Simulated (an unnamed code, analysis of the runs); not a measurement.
# Scatterers in a linear C chain, part 3 of 5

Wanted: T(E), conductance and thermopower of the chain with each of a few defects.

unnamed code; DFT RPBE, plane waves, PAW; relaxation of a chain's period (the session's first sound run).

So far, transmission at the energy nearest the Fermi level, one spin: step 5 (the open system, 18 atoms, defect HH set into the chain) 0.0267. Also channels at the energy nearest the Fermi level, one spin: step 3 (bands of the perfect wire) 2.

## 6. Conductance and thermopower from T(E), 18 atoms

This step: Landauer integrals over the computed T(E), interpolated linearly between its energies (analysis of the runs above).

Conductance and thermopower are moments of T(E) over the thermal window; sliding the window along E stands for a gate that leaves T(E) rigid.

Numbers from this step:

| Quantity | Value |
| --- | --- |
| conductance at 300 K, interpolated from T(E) | 0.02673 G₀ |
| thermopower at 300 K | -2.505 μV/K |
| Lorenz number over L0 | 1.001 |

T(E) held rigid; rough near sharp steps of T(E). The conductance at 300 K by shift of the leads' level:

```tsv
shift of the leads' level (eV)	conductance at 300 K (G₀)
-1.65	0.0236
-1.55	0.0230
-1.45	0.0225
-1.40	0.0223
-1.30	0.0220
-1.20	0.0218
-1.10	0.0217
-1.05	0.0217
-0.95	0.0218
-0.85	0.0220
-0.75	0.0223
-0.65	0.0226
-0.60	0.0228
-0.50	0.0233
-0.40	0.0238
-0.30	0.0244
-0.20	0.0251
-0.15	0.0255
-0.05	0.0263
0.05	0.0272
0.15	0.0282
0.20	0.0288
0.30	0.0300
0.40	0.0314
0.50	0.0330
0.60	0.0347
0.65	0.0357
0.75	0.0379
0.85	0.0403
0.95	0.0431
1.05	0.0463
1.10	0.0480
1.20	0.0519
1.30	0.0563
1.40	0.0613
1.45	0.0641
1.55	0.0701
1.65	0.0769
```

T(E) held rigid; rough near sharp steps of T(E). The thermopower at 300 K by shift of the leads' level:

```tsv
shift of the leads' level (eV)	thermopower at 300 K (μV/K)
-1.65	2.11
-1.55	1.79
-1.45	1.42
-1.40	1.22
-1.30	0.824
-1.20	0.432
-1.10	0.0600
-1.05	-0.116
-0.95	-0.444
-0.85	-0.740
-0.75	-1.01
-0.65	-1.24
-0.60	-1.35
-0.50	-1.56
-0.40	-1.75
-0.30	-1.94
-0.20	-2.12
-0.15	-2.21
-0.05	-2.41
0.05	-2.61
0.15	-2.82
0.20	-2.94
0.30	-3.17
0.40	-3.43
0.50	-3.70
0.60	-3.99
0.65	-4.14
0.75	-4.44
0.85	-4.75
0.95	-5.07
1.05	-5.38
1.10	-5.53
1.20	-5.83
1.30	-6.11
1.40	-6.37
1.45	-6.48
1.55	-6.69
1.65	-6.85
```

The two levels move by half the bias each and T(E) is held rigid. Table of current from the zero-bias T(E) by bias:

```tsv
bias (V)	current from the zero-bias T(E) (μA)
0.000	0
0.100	0.207
0.200	0.414
0.300	0.622
0.400	0.831
0.500	1.04
0.600	1.25
0.700	1.46
0.800	1.67
0.900	1.89
1.000	2.11
1.100	2.32
1.200	2.55
1.300	2.77
1.400	3.00
1.500	3.23
1.600	3.46
1.700	3.70
1.800	3.95
1.900	4.20
2.000	4.45
```

By hand, Mott's formula: S = −(π²k²T/3e) d ln T/dE, and π²k²T/3e = 7.33 μV/K × eV at 300 K. The computed T is 0.0261 at -0.075 eV and 0.0273 at +0.065 eV, so d ln T/dE ≈ 0.340 per eV and S ≈ -2.49 μV/K, against -2.50 from the integrals.

The thermopower is -2.50 μV/K. The Lorenz ratio is 1.00, where the Wiedemann-Franz law gives 1. Moving the level by up to 0.1 eV either way gives -2.7 to -2.3 μV/K.

## 7. Relaxation of the scattering region, 17 atoms, defect Li placed at the side, top site

This step: DFT RPBE, plane waves, PAW; relaxation of a junction in a chain, ends held (unnamed code).

System of this step: linear C chain, Li placed at the side, top site. The cell holds 17 atoms: 16 C and 1 Li. Cell: a = 7.500 Å, b = 7.500 Å, c = 20.588 Å, α = 90.0°, β = 90.0°, γ = 90.0°. Regions: held atoms, 7 atoms (7 C); free atoms, 10 atoms (9 C and 1 Li). Vacuum lies along a and b. The structure's axis is c.

10 atoms at the defect are free to relax, while 7 stay where the perfect chain has them, so that the ends still repeat as a lead.

Input file input.yaml:

```yaml
crystal:
  lattice:
    - [7.5, 0.0, 0.0]
    - [0.0, 7.5, 0.0]
    - [0.0, 0.0, 20.5876434259]
  atoms:
    - { symbol: C, position: [0.5, 0.5, 0.0] }
    - { symbol: C, position: [0.5, 0.5, 0.0625] }
    - { symbol: C, position: [0.5, 0.5, 0.125] }
    - { symbol: C, position: [0.5, 0.5, 0.1875] }
    - { symbol: C, position: [0.5, 0.5, 0.25] }
    - { symbol: C, position: [0.5, 0.5, 0.3125] }
    - { symbol: C, position: [0.5, 0.5, 0.375] }
    - { symbol: C, position: [0.5, 0.5, 0.4375] }
    - { symbol: C, position: [0.5, 0.5, 0.5] }
    - { symbol: C, position: [0.5, 0.5, 0.5625] }
    - { symbol: C, position: [0.5, 0.5, 0.625] }
    - { symbol: C, position: [0.5, 0.5, 0.6875] }
    - { symbol: C, position: [0.5, 0.5, 0.75] }
    - { symbol: C, position: [0.5, 0.5, 0.8125] }
    - { symbol: C, position: [0.5, 0.5, 0.875] }
    - { symbol: C, position: [0.5, 0.5, 0.9375] }
    - { symbol: Li, position: [0.5, 0.76384, 0.5] }
kpoints:
  mp_grid: { grid: [1, 1, 3] }
scf:
  occupations: { method: fermi_dirac, width: 0.05 }
hamiltonian:
  xc: rpbe
relax:
  constraints: [{ sites: [0, 1, 2, 3, 13, 14, 15] }]
  f_tol: 0.03
  max_steps: 40
```

Run with:

```console
$ dft run input.yaml --threads 4 --pin off --max-ram 8192MiB --backend cpu --events-out ev --progress --plain --runs-dir out
```

Numbers of over 12 decimals in the logs are rounded to 6 here.

The log of the run:

```text
[...]
Crystal: 17 atoms, lattice volume = 1158.055 Å³
Basis set: ecut = 420 eV, 22709 PW (Γ), exchange–correlation on 108×108×288 points (8 copies of the dense FFT grid, shifted against one another)
Bands: 51, of which v1, the nominal top of the filled ones, is band 34 counted from 1 (33 counted from 0)
Symmetry: 4 space group operations
[...]
k-points: 2 of 3
[...]
SCF iter   1: F=—  HF=-4227.791157 eV  |F-HF|=—  |Δ(HF+E_count)|=         —  Δρ=3.71e-3  dr2=1.35e0  ethr=1.77e-3  ⟨swp⟩=11.0  Hψ=635  notcnv=0  defer=15
[...]
SCF iter   6: F=-4227.592201 eV  HF=-4227.592200 eV  |F-HF|=5.06e-7  |Δ(HF+E_count)|=   2.40e-5  Δρ=2.28e-5  dr2=8.19e-6  ethr=3.36e-8  ⟨swp⟩=4.0  Hψ=374  notcnv=0
SCF 1 converged in 6 iterations: F = -4227.592201 eV  dr2 = 8.19e-6
[...]
relax step   1: F+E_penalty+E_count = -4227.59220051 eV  Δ(F+E_penalty+E_count) = +0.000e0 eV  max|allowed force component| = 6.947e-1 eV/Å  Δτ_max = 0.0000 Å  (6 SCF iters, dr2 threshold 2.25e-5 eV, accepted)
[...]
SCF iter   5: F=-4227.610231 eV  HF=-4227.610231 eV  |F-HF|=2.71e-7  |Δ(HF+E_count)|=   2.31e-6  Δρ=8.17e-6  dr2=1.20e-6  ethr=4.50e-8  ⟨swp⟩=4.0  Hψ=295  notcnv=0
SCF 2 converged in 5 iterations: F = -4227.610231 eV  dr2 = 1.20e-6
relax step   2: F+E_penalty+E_count = -4227.61023097 eV  Δ(F+E_penalty+E_count) = -1.803e-2 eV  max|allowed force component| = 6.034e-1 eV/Å  Δτ_max = 0.0450 Å  (5 SCF iters, dr2 threshold 3.02e-5 eV, accepted)
[...]
SCF iter   5: F=-4227.632613 eV  HF=-4227.632619 eV  |F-HF|=5.49e-6  |Δ(HF+E_count)|=   4.38e-6  Δρ=1.22e-5  dr2=7.83e-6  ethr=3.40e-8  ⟨swp⟩=5.0  Hψ=314  notcnv=0
SCF 3 converged in 5 iterations: F = -4227.632613 eV  dr2 = 7.83e-6
relax step   3: F+E_penalty+E_count = -4227.63261336 eV  Δ(F+E_penalty+E_count) = -2.238e-2 eV  max|allowed force component| = 3.891e-1 eV/Å  Δτ_max = 0.1325 Å  (5 SCF iters, dr2 threshold 2.28e-5 eV, accepted)
[...]
relax step   4: F+E_penalty+E_count = -4227.66697348 eV  Δ(F+E_penalty+E_count) = -3.436e-2 eV  max|allowed force component| = 2.050e-1 eV/Å  Δτ_max = 0.1272 Å  (6 SCF iters, dr2 threshold 6.30e-5 eV, accepted)
[...]
relax step   5: F+E_penalty+E_count = -4227.67688307 eV  Δ(F+E_penalty+E_count) = -9.910e-3 eV  max|allowed force component| = 4.018e-2 eV/Å  Δτ_max = 0.1039 Å  (6 SCF iters, dr2 threshold 1.17e-5 eV, accepted)
[...]
relax step   6: F+E_penalty+E_count = -4227.67793319 eV  Δ(F+E_penalty+E_count) = -1.050e-3 eV  max|allowed force component| = 2.969e-2 eV/Å  Δτ_max = 0.0486 Å  (7 SCF iters, accepted)
SCF iter   1: F=—  HF=-4227.693476 eV  |F-HF|=—  |Δ(HF+E_count)|=         —  Δρ=2.26e-3  dr2=4.77e-2  ethr=6.75e-4  ⟨swp⟩=4.5  Hψ=266  notcnv=0  defer=18
[...]
SCF iter   7: F=-4227.678268 eV  HF=-4227.678268 eV  |F-HF|=7.67e-9  |Δ(HF+E_count)|=   1.08e-7  Δρ=1.63e-6  dr2=4.19e-8  ethr=1.49e-10  ⟨swp⟩=5.0  Hψ=350  notcnv=0
SCF 7 converged in 7 iterations: F = -4227.678268 eV  dr2 = 4.19e-8
relax step   7: F+E_penalty+E_count = -4227.67826770 eV  Δ(F+E_penalty+E_count) = -3.345e-4 eV  max|allowed force component| = 1.511e-2 eV/Å  Δτ_max = 0.0402 Å  (7 SCF iters, accepted)
SCF converged after 7 iterations
Free energy (F): -4227.678268 eV
[...]
Internal energy: -4227.635339 eV  (E = F + TS)
E sigma→0 (E₀):  -4227.656803 eV
Entropy (-TS):   -0.042929 eV (-2.525 meV/atom)
Fermi energy:    -3.137960 eV
[...]
--- Forces (eV/Å), atoms counted from 1 ---
  atom   1  C      0.00000000    -0.00277127     0.00000000
  atom   2  C     -0.00000000     0.01109440     0.01435287
  atom   3  C      0.00000000     0.03193999    -0.05876569
  atom   4  C      0.00000000    -0.03812018    -0.01812457
  atom   5  C     -0.00000000    -0.00548624     0.01399640
  atom   6  C      0.00000000     0.00520516    -0.00062506
  atom   7  C     -0.00000000    -0.00138588     0.01511399
  atom   8  C      0.00000000    -0.00307235    -0.00268145
  atom   9  C     -0.00000000     0.01138387    -0.00000000
  atom  10  C     -0.00000000    -0.00307235     0.00268145
  atom  11  C      0.00000000    -0.00138588    -0.01511399
  atom  12  C     -0.00000000     0.00520516     0.00062506
  atom  13  C      0.00000000    -0.00548624    -0.01399640
  atom  14  C     -0.00000000    -0.03812018     0.01812457
  atom  15  C     -0.00000000     0.03193999     0.05876569
  atom  16  C      0.00000000     0.01109440    -0.01435287
  atom  17  Li    -0.00000000    -0.00875267     0.00000000
  max |Σ_I F_I| component: 2.10e-4 eV/Å
--- Relaxed structure (7 steps of the walk, 7 accepted, 0 SCFs on fresh bases) ---
  F+E_penalty+E_count = -4227.67826770 eV   max|allowed force component| = 1.511e-2 eV/Å
  atoms:
    - { symbol: C, position: [0.5, 0.5, 0.0] }
    - { symbol: C, position: [0.5, 0.5, 0.062500] }
    - { symbol: C, position: [0.5, 0.5, 0.125000] }
    - { symbol: C, position: [0.5, 0.5, 0.187500] }
    - { symbol: C, position: [0.5, 0.494963, 0.249925] }
    - { symbol: C, position: [0.5, 0.486176, 0.312406] }
    - { symbol: C, position: [0.5, 0.472644, 0.374717] }
    - { symbol: C, position: [0.5, 0.461803, 0.437502] }
    - { symbol: C, position: [0.5, 0.434677, 0.500000] }
    - { symbol: C, position: [0.5, 0.461803, 0.562498] }
    - { symbol: C, position: [0.5, 0.472644, 0.625283] }
    - { symbol: C, position: [0.5, 0.486176, 0.687594] }
    - { symbol: C, position: [0.5, 0.494963, 0.750075] }
    - { symbol: C, position: [0.5, 0.5, 0.812500] }
    - { symbol: C, position: [0.5, 0.5, 0.875000] }
    - { symbol: C, position: [0.5, 0.5, 0.937500] }
    - { symbol: Li, position: [0.5, 0.705542, 0.500000] }
```

It took 13 s on 4 threads of AMD EPYC 9R14 (Zen 4), shared host; peak memory 1.1 GiB; 48 s of CPU time.

Step by step:

```tsv
step	energy less that of the first step (eV)	largest force component (eV/Å)
1	0.0000	0.6947
2	-0.0180	0.6034
3	-0.0404	0.3891
4	-0.0748	0.2050
5	-0.0847	0.0402
6	-0.0857	0.0297
7	-0.0861	0.0151
```

Forces are held to the 4 operations that the run works with; a distortion that breaks them can't arise in this run.

The atoms that moved most (Å):

```tsv
atom	dx	dy	dz	length
C9	0.000	-0.490	0.000	0.490
Li17	0.000	-0.437	0.000	0.437
C10	0.000	-0.286	0.000	0.286
C8	0.000	-0.286	0.000	0.286
C11	0.000	-0.205	0.006	0.205
C7	0.000	-0.205	-0.006	0.205
C12	0.000	-0.104	0.002	0.104
C6	0.000	-0.104	-0.002	0.104
```

Numbers from this step:

* energy at zero smearing: -4227.6568 eV

The largest force component on a free atom ends at 0.015 eV/Å, under the limit of 0.03. Li ends nearest to C at 2.03 Å, C at 2.24 Å and C at 2.24 Å. 1 atom of the wire itself, hydrogen apart, moved by over 0.45 Å, up to 0.49 Å.

## 8. The open system, 17 atoms, defect Li placed at the side, top site

This step: DFT RPBE, plane waves, PAW; transmission of a junction in a chain (unnamed code).

The transmission is computed for this geometry in the same way.

Input file input.yaml:

```yaml
crystal:
  lattice:
    - [7.5, 0.0, 0.0]
    - [0.0, 7.5, 0.0]
    - [0.0, 0.0, 20.5876434259]
  atoms:
    - { symbol: C, position: [0.5, 0.5, 0.0] }
    - { symbol: C, position: [0.5, 0.5, 0.0625] }
    - { symbol: C, position: [0.5, 0.5, 0.125] }
    - { symbol: C, position: [0.5, 0.5, 0.1875] }
    - { symbol: C, position: [0.5, 0.4949625849, 0.2499246089] }
    - { symbol: C, position: [0.5, 0.4861761858, 0.3124056361] }
    - { symbol: C, position: [0.5, 0.4726439309, 0.3747172798] }
    - { symbol: C, position: [0.5, 0.4618025129, 0.4375016035] }
    - { symbol: C, position: [0.5, 0.4346773694, 0.5] }
    - { symbol: C, position: [0.5, 0.4618025129, 0.5624983965] }
    - { symbol: C, position: [0.5, 0.4726439309, 0.6252827202] }
    - { symbol: C, position: [0.5, 0.4861761858, 0.6875943639] }
    - { symbol: C, position: [0.5, 0.4949625849, 0.7500753911] }
    - { symbol: C, position: [0.5, 0.5, 0.8125] }
    - { symbol: C, position: [0.5, 0.5, 0.875] }
    - { symbol: C, position: [0.5, 0.5, 0.9375] }
    - { symbol: Li, position: [0.5, 0.7055424337, 0.5] }
kpoints:
  mp_grid: { grid: [1, 1, 6] }
scf:
  occupations: { method: fermi_dirac, width: 0.05 }
hamiltonian:
  xc: rpbe
output:
  transmission:
    e_range: [-2, 2]
    de: 0.035
    kmesh: [1, 1]
    reduced_basis: true
    leads: [[15, 0]]
  dos: { projected: true, e_range: [-4, 3] }
  write_potential: true
  write_density: true
  volumetric_format: npy
```

The log of the run:

```text
[...]
Crystal: 17 atoms, lattice volume = 1158.055 Å³
Basis set: ecut = 420 eV, 22709 PW (Γ)
Bands: 51, of which v1, the nominal top of the filled ones, is band 34 counted from 1 (33 counted from 0)
Symmetry: 4 space group operations
[...]
k-points: 4 of 6
[...]
SCF iter   1: F=—  HF=-4227.801532 eV  |F-HF|=—  |Δ(HF+E_count)|=         —  Δρ=3.39e-3  dr2=9.93e-1  ethr=1.77e-3  ⟨swp⟩=11.5  Hψ=1319  notcnv=0  defer=26
[...]
SCF iter   7: F=-4227.663121 eV  HF=-4227.663121 eV  |F-HF|=2.78e-8  |Δ(HF+E_count)|=   5.17e-7  Δρ=1.08e-6  dr2=1.44e-8  ethr=1.49e-10  ⟨swp⟩=24.0  Hψ=1500  notcnv=0
SCF 1 converged in 7 iterations: F = -4227.663121 eV  dr2 = 1.44e-8
[...]
transmission: 26 of 156 steps passed
transmission: 52 of 156 steps passed
[...]
transmission: 156 of 156 steps passed
[...]
SCF converged after 7 iterations
Free energy (F): -4227.663121 eV
[...]
Internal energy: -4227.632842 eV  (E = F + TS)
E sigma→0 (E₀):  -4227.647981 eV
Entropy (-TS):   -0.030279 eV (-1.781 meV/atom)
Fermi energy:    -2.910946 eV
[...]
--- Band table (eV) ---
  k-point 0: bands = [... 30 lower, -5.4716, -3.3623, -3.3014, -3.2048, -3.1961, -1.5178, -0.5587, -0.4194, ... 13 higher]
  k-point 1: bands = [... 30 lower, -5.1440, -3.7477, -3.6225, -2.9018, -2.7624, -1.5310, -0.9680, -0.8595, ... 13 higher]
  k-point 2: bands = [... 30 lower, -4.7893, -4.1465, -4.0281, -2.4620, -2.3088, -1.6447, -1.3568, -1.3301, ... 13 higher]
  k-point 3: bands = [... 30 lower, -4.5054, -4.4264, -4.4079, -2.0254, -2.0145, -1.8434, -1.8369, -1.4096, ... 13 higher]
--- Transmission ---
  basis      : 497 plane waves across, 26 finite elements along
  points     : 1, standing for a mesh of 1 x 1
[...]
filled         : 71.3 meV over the level at which it is neutral
    channels       : 2.000000e0 a spin
[...]
junction   : crystal 0 to crystal 0, 0.11 to 19.41 Å
    transmission   : 1.994756e0 a spin
[...]
conductance    : 2.7477e14 S/m² at 300 K (2.7477e14 on every other energy)
[...]
resistance     : 9.5093e-6 Ω µm² beyond half of each lead's own
```

Run time: 16 s. Hardware: 4 threads; peak memory 1.4 GiB; 53 s of CPU time.

Numbers from this step:

| Quantity | Value |
| --- | --- |
| energy at zero smearing | -4227.6480 eV |
| transmission at the energy nearest the Fermi level, one spin | 1.995 |
| step of the lead's Hamiltonian | 29.4 meV |
| conductance of the junction | 1.995 G₀ |

The transmission, one spin by energy, zero at the Fermi level:

```tsv
energy (eV)	transmission, one spin
-2.000	1.99
-1.790	1.99
-1.615	1.99
-1.405	1.99
-1.195	1.99
-0.985	1.99
-0.810	1.99
-0.600	1.99
-0.390	1.99
-0.215	1.99
-0.005	1.99
0.205	2.00
0.415	2.00
0.590	2.00
0.800	2.00
1.010	2.00
1.185	1.99
1.395	1.25
1.605	1.86
1.815	1.95
```

The open channels of the lead, one spin stays at 2 for energy from -2 to 1.99 eV.

Projected DOS an atom over height of the atomic layer and energy from the Fermi level. Layers: C C C C C C C C LiC C C C C C C C (hydrogen named only where alone); broadened by a Gaussian of 0.15 eV, since few k-points sample the long cell.

Ten even steps from '_' (0.09 states/eV) to '@' (1.71 states/eV), each cell a mean:
```
________________@@______________
________________--______________
________________________________
________________________________
________________________________
________________________________
________________________________
________________________________
________________________________
________________________________
________________________________
________________________________
________________________________
..________..__________..________
..__..____..__________..____..__
............__________..........
..____..__________________..____
................__..............
................__..............
................__..............
................__..............
................__..............
```
Columns: height of the atomic layer (Å) from 0 to 19.3; rows upwards: energy from the Fermi level (eV) from -3.98 to 1.47.

The conductance is 1.99 G₀, with 2 channels a spin open in the lead. The lead's Hamiltonian steps by 29.4 meV, which the program calls too much for a lead.

## 9. Landauer integrals, 17 atoms

This step: Landauer integrals over the computed T(E), interpolated linearly between its energies (analysis of the runs above).

Numbers from this step:

```yaml
conductance_at_300_k_interpolated_from_t_e: 1.995 G₀
thermopower_at_300_k: -0.009051 μV/K
lorenz_number_over_l0: 0.9994
```

T(E) held rigid; rough near sharp steps of T(E). Table of conductance at 300 K by shift of the leads' level:

shift of the leads' level (eV), conductance at 300 K (G₀) and a bar from the least value:
```
    -1.65       1.99 ##############################
    -1.55       1.99 ##############################
    -1.40       1.99 ##############################
    -1.30       1.99 ##############################
    -1.20       1.99 ##############################
    -1.10       1.99 ##############################
    -0.95       1.99 ##############################
    -0.85       1.99 ##############################
    -0.75       1.99 ##############################
    -0.65       1.99 ##############################
    -0.50       1.99 ##############################
    -0.40       1.99 ##############################
    -0.30       1.99 ##############################
    -0.15       1.99 ##############################
    -0.05       1.99 ##############################
     0.05       1.99 ##############################
     0.15       2.00 ##############################
     0.30       2.00 ##############################
     0.40       2.00 ##############################
     0.50       2.00 ##############################
     0.65       2.00 ##############################
     0.75       2.00 ##############################
     0.85       2.00 ##############################
     0.95       2.00 ##############################
     1.10       2.00 ##############################
     1.20       1.98 #############################
     1.30       1.85 #######################
     1.40       1.36 
     1.55       1.73 #################
     1.65       1.89 #########################
```

T(E) held rigid; rough near sharp steps of T(E). Table of thermopower at 300 K by shift of the leads' level:

```tsv
shift of the leads' level (eV)	thermopower at 300 K (μV/K)
-1.65	0.00217
-1.55	0.00204
-1.45	0.00166
-1.40	0.00157
-1.30	0.00129
-1.20	0.00120
-1.10	8.3e-4
-1.05	7.9e-4
-0.95	3.7e-4
-0.85	0
-0.75	-4.1e-4
-0.65	-9.5e-4
-0.60	-0.00126
-0.50	-0.00201
-0.40	-0.00292
-0.30	-0.00420
-0.20	-0.00549
-0.15	-0.00625
-0.05	-0.00804
0.05	-0.0102
0.15	-0.0128
0.20	-0.0141
0.30	-0.0170
0.40	-0.0203
0.50	-0.0237
0.60	-0.0269
0.65	-0.0282
0.75	-0.0285
0.85	-0.0211
0.95	0.0104
1.05	0.134
1.10	0.315
1.20	1.87
1.30	11.6
1.40	18.0
1.45	-11.5
1.55	-11.9
1.65	-3.07
```

The two levels move by half the bias each and T(E) is held rigid. The current from the zero-bias T(E) by bias:

```tsv
bias (V)	current from the zero-bias T(E) (μA)
0.000	0
0.100	15.5
0.200	30.9
0.300	46.4
0.400	61.8
0.500	77.3
0.600	92.7
0.700	108
0.800	124
0.900	139
1.000	155
1.100	170
1.200	186
1.300	201
1.400	216
1.500	232
1.600	247
1.700	263
1.800	278
1.900	294
2.000	309
```

The thermopower is -0.00905 μV/K. The Lorenz ratio is 1.00, where the Wiedemann-Franz law gives 1. Moving the level by up to 0.1 eV either way gives -0.011 to -0.0071 μV/K.

(Continued in part 4 of 5.)

[Logs are printed without paths, hosts, clocks, repeated set-up lines and the standing remarks that a program may print on its own settings, such as how far it seeks lower states.]

[Hosts, paths, dates, database ids (printed as entryN), source tags and the programs' standing remarks are cut or masked in the printed files.]
